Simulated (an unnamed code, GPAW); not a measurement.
# propane-1,3-diamine between two Pd chains: relaxation, then transmission at several levels, part 3 of 3

Wanted: T(E) of propane-1,3-diamine between two Pd chains at a relaxed geometry in two programs, beside the unrelaxed structure.

GPAW 26.7.0 and the unnamed code; unnamed-code plane waves; relaxation of the junction with the lead ends held (the session's first sound run).

So far, transmission at the Fermi level (one spin): step 3 (plane-wave reference (PBE)) 0.0182; step 5 (GPAW, szp: basis = "szp(dzp)", PBE, GPAW) 0.0167; step 6 (GPAW, sz: basis = "sz(dzp)", PBE, GPAW) 0.0162; step 7 (RPBE in the dzp basis: xc = "RPBE") 0.0173; step 8 (without the relaxation: geometry = "as built", PBE, GPAW) 0.0604.

### 10. Comparison (continued)

The transmission, zone mean, sum over the listed spins by energy, zero at the Fermi level:

| energy (eV) | pw-pbe | dzp | szp | sz | dzp-RPBE | asbuilt |
| --- | --- | --- | --- | --- | --- | --- |
| -2.000 | 0.00202 | 0.00168 | 7.6e-4 | 5.0e-4 | 0.00162 | 0.0111 |
| -1.800 | 0.00273 | 0.00222 | 0.00120 | 7.9e-4 | 0.00216 | 0.0112 |
| -1.600 | 0.00568 | 0.00440 | 0.00288 | 0.00194 | 0.00433 | 0.0125 |
| -1.400 | 0.0197 | 0.0144 | 0.0112 | 0.00735 | 0.0142 | 0.0145 |
| -1.200 | 0.115 | 0.0557 | 0.0472 | 0.0272 | 0.0553 | 0.0174 |
| -1.175 | 0.0483 | 0.0615 | 0.0536 | 0.0321 | 0.0612 | 0.0179 |
| -1.125 | 0.0346 | 0.0664 | 0.0257 | 0.0177 | 0.0671 | 0.0190 |
| -1.000 | 0.0141 | 0.0145 | 0.00778 | 0.00592 | 0.0146 | 0.0347 |
| -0.800 | 0.0167 | 0.00619 | 0.00788 | 0.00439 | 0.00647 | 0.0477 |
| -0.625 | 0.0388 | 0.0357 | 0.0469 | 0.0423 | 0.0366 | 0.0690 |
| -0.600 | 0.0436 | 0.0406 | 0.0434 | 0.0420 | 0.0405 | 0.0594 |
| -0.525 | 0.0590 | 0.0527 | 0.0302 | 0.0264 | 0.0490 | 0.0297 |
| -0.475 | 0.0312 | 0.0865 | 0.0300 | 0.0243 | 0.0449 | 0.00344 |
| -0.400 | 0.0333 | 0.0302 | 0.0372 | 0.0266 | 0.0331 | 0.0239 |
| -0.325 | 0.0613 | 0.0519 | 0.0696 | 0.0401 | 0.0580 | 0.0278 |
| -0.300 | 0.0586 | 0.0624 | 0.0827 | 0.0478 | 0.0647 | 0.0293 |
| -0.200 | 0.0213 | 0.0222 | 0.0166 | 0.0145 | 0.0211 | 0.0363 |
| 0.000 | 0.0182 | 0.0178 | 0.0167 | 0.0162 | 0.0173 | 0.0604 |
| 0.150 | 0.0305 | 0.0253 | 0.0132 | 0.0135 | 0.0233 | 0.0675 |
| 0.200 | 0.0237 | 0.0205 | 0.0119 | 0.0121 | 0.0195 | 0.0479 |
| 0.400 | 0.0141 | 0.0127 | 0.00974 | 0.00946 | 0.0126 | 0.0203 |
| 0.600 | 0.0106 | 0.00967 | 0.00898 | 0.00854 | 0.00978 | 0.0126 |
| 0.800 | 0.00895 | 0.00803 | 0.00845 | 0.00804 | 0.00822 | 0.00877 |
| 1.000 | 0.00800 | 0.00697 | 0.00801 | 0.00775 | 0.00722 | 0.00640 |
| 1.200 | 0.00757 | 0.00628 | 0.00768 | 0.00763 | 0.00661 | 0.00485 |
| 1.400 | 0.00783 | 0.00593 | 0.00748 | 0.00768 | 0.00648 | 0.00390 |
| 1.600 | 0.00960 | 0.00602 | 0.00744 | 0.00791 | 0.00717 | 0.00366 |
| 1.800 | 0.0171 | 0.00700 | 0.00755 | 0.00835 | 0.0104 | 0.00497 |
| 2.000 | 0.0724 | 0.0110 | 0.00776 | 0.00903 | 0.0281 | 0.0138 |

### 11. K-points along the lead 4, potential alignment off

The lead's own mesh along the current sets its density and potential; where the lead is aligned to the junction's end layer, a rigid shift drops out. Without the shift, lead and junction are matched by their Fermi levels alone.

This step: GPAW LCAO, PAW setups; Landauer transmission from Green's functions with principal layers (ASE), zero bias (GPAW 26.7.0).

Contents of run.py:

```python
import json
import numpy as np
from ase import Atoms
from ase.transport.calculators import TransportCalculator
from gpaw import GPAW, FermiDirac
from gpaw.lcao.tools import get_lcao_hamiltonian
from scipy.linalg import eigh

# The junction with lead layers at both ends, along the third cell vector
device = Atoms(
    ['Pd', 'Pd', 'Pd', 'Pd', 'Pd', 'Pd', 'Pd', 'Pd', 'H', 'H', 'N', 'H', 'H', 'C', 'H', 'H', 'C', 'C', 'H', 'H', 'N', 'H', 'H', 'Pd', 'Pd', 'Pd', 'Pd', 'Pd', 'Pd', 'Pd', 'Pd'],
    positions=[
        [4.98996, 4.50000, 1.25000],
        [4.98996, 4.50000, 3.75000],
        [4.98996, 4.50000, 6.25000],
        [4.98996, 4.50000, 8.75000],
        [4.98996, 4.50000, 11.25000],
        [4.98996, 4.50000, 13.75000],
        [3.92472, 4.50116, 15.99378],
        [4.80997, 4.50064, 18.36297],
        [3.41577, 3.69084, 20.41721],
        [3.42938, 5.32652, 20.42099],
        [4.03759, 4.50353, 20.42764],
        [5.49717, 3.60735, 21.64239],
        [5.51088, 5.37048, 21.64709],
        [4.85015, 4.49390, 21.67760],
        [3.34531, 3.61830, 22.97360],
        [3.35971, 5.38678, 22.97825],
        [4.01244, 4.49717, 22.97547],
        [4.85170, 4.48701, 24.27238],
        [5.51430, 5.36208, 24.30582],
        [5.49692, 3.59893, 24.30327],
        [4.04046, 4.49332, 25.52315],
        [3.43283, 5.31668, 25.53299],
        [3.41811, 3.68102, 25.53179],
        [4.81399, 4.48717, 27.58706],
        [3.92167, 4.51059, 29.95321],
        [4.98996, 4.50000, 32.19520],
        [4.98996, 4.50000, 34.69520],
        [4.98996, 4.50000, 37.19520],
        [4.98996, 4.50000, 39.69520],
        [4.98996, 4.50000, 42.19520],
        [4.98996, 4.50000, 44.69520]],
    cell=[[9.97992, 0.0, 0.0], [0.0, 9.0, 0.0], [0.0, 0.0, 45.9452]],
    pbc=True)

# One principal layer of the lead: the first 5 atoms of the device
lead = Atoms(
    ['Pd', 'Pd', 'Pd', 'Pd', 'Pd'],
    positions=[
        [4.98996, 4.50000, 1.25000],
        [4.98996, 4.50000, 3.75000],
        [4.98996, 4.50000, 6.25000],
        [4.98996, 4.50000, 8.75000],
        [4.98996, 4.50000, 11.25000]],
    cell=[[9.97992, 0.0, 0.0], [0.0, 9.0, 0.0], [0.0, 0.0, 12.5]],
    pbc=True)

settings = dict(mode='lcao', basis='dzp', xc='PBE', h=0.18,
                occupations=FermiDirac(0.1), maxiter=250,
                mixer=dict(beta=0.1, nmaxold=8, weight=100.0),
                convergence=dict(density=0.0001))
energies = np.arange(-2, 2 + 1e-9, 0.025)
eta = 0.0001
n1, n2 = 1, 1
# k and -k transmit alike, so half of the mesh across the current serves
mesh = [(i, j) for i in range(n1) for j in range(n2) if (i, j) <= (-i % n1, -j % n2)]
weights = np.array([1 if (i, j) == (-i % n1, -j % n2) else 2 for i, j in mesh]) / (n1 * n2)

# [... helper functions left out ...]
fermi_lead = ground_state(lead, (1, 1, 4), 'lead.txt')
fermi_device = ground_state(device, (1, 1, 2), 'device.txt')
# [... loop over the mesh left out, but for ...]
        # Lead and device are aligned by their Fermi levels alone
        shift = 0.0
# [...]
kT = 8.617333e-5 * 300
bias = [0.1, 0.2, 0.5, 1.0, 1.5, 2.0]
# [... integrals and printing left out ...]
```

Started as:

```bash
> OMP_NUM_THREADS=1 OPENBLAS_NUM_THREADS=1 python run.py
```

The run finished with changed settings (lead_nz = 4 and align = false); it serves as a test.

The two runs compared:

| quantity | this run | sound run | difference |
| --- | --- | --- | --- |
| conductance (G₀) | 0.018286 | 0.018265 | 2.1e-5 |
| largest coupling past the next principal layer (eV) | 1.071e-4 | 1.071e-4 | 7.5e-9 |
| largest misfit of the first principal layer (eV) | 0.073261 | 0.071055 | 0.00221 |
| shift that aligns the lead (eV) | 0 | -9.407e-4 | 9.4e-4 |
| transmission at the Fermi level (one spin) | 0.017816 | 0.017796 | 2.0e-5 |

### 12. What came out

```
conductance                                        : 0.0183 G₀
transmission at the Fermi level, mean of the spins : 0.0178
open channels of the lead there                    : 4
```

**Reading.** In the dzp basis the junction conducts 0.0183 G₀ at 300 K, with T = 0.0178 a spin at the Fermi level; the szp basis reaches that conductance within 10 %. Relaxation moved atoms by up to 1.1 Å and took the conductance from 0.0610 to 0.0183 G₀, as a ratio a larger change than the step from dzp to the minimal basis. Plane waves (PBE) give T = 0.0182 there. The scatterer reflects about 100 % of the incoming channels at the Fermi level. Measured against the first run (pw-pbe), the nearest curve is that of dzp-RPBE (r.m.s. 0.0100) and the farthest that of asbuilt (0.023). Wall time: 433 s (pw-pbe), on a shared host; the plane-wave run used 4 threads. The leads kept an estimated spacing and the cell its length, so the junction may be under some tension or compression. The run had no spin polarisation, so a magnetic state, which chains and small molecules with open shells often have, wasn't tested. Semilocal functionals put molecular levels too near the Fermi level, so such conductances usually come out too high, and chain electrodes have a sharper density of states than real ones. An evenly spaced straight chain is an idealisation: free chains tend to dimerise, zigzag or, where a band edge lies near the Fermi level, turn magnetic. The currents use the zero-bias T(E) throughout, which holds only while the bias is small against the distance to the nearest feature. The thermopower isn't quoted: it samples T(E) farther from the Fermi level than the conductance does, and the energy grid wasn't tested for it.

[Logs are printed without paths, hosts, clocks, repeated set-up lines and the standing remarks that a program may print on its own settings, such as how far it seeks lower states.]

[Hosts, paths, dates, database ids (printed as entryN), source tags and the programs' standing remarks are cut or masked in the printed files.]
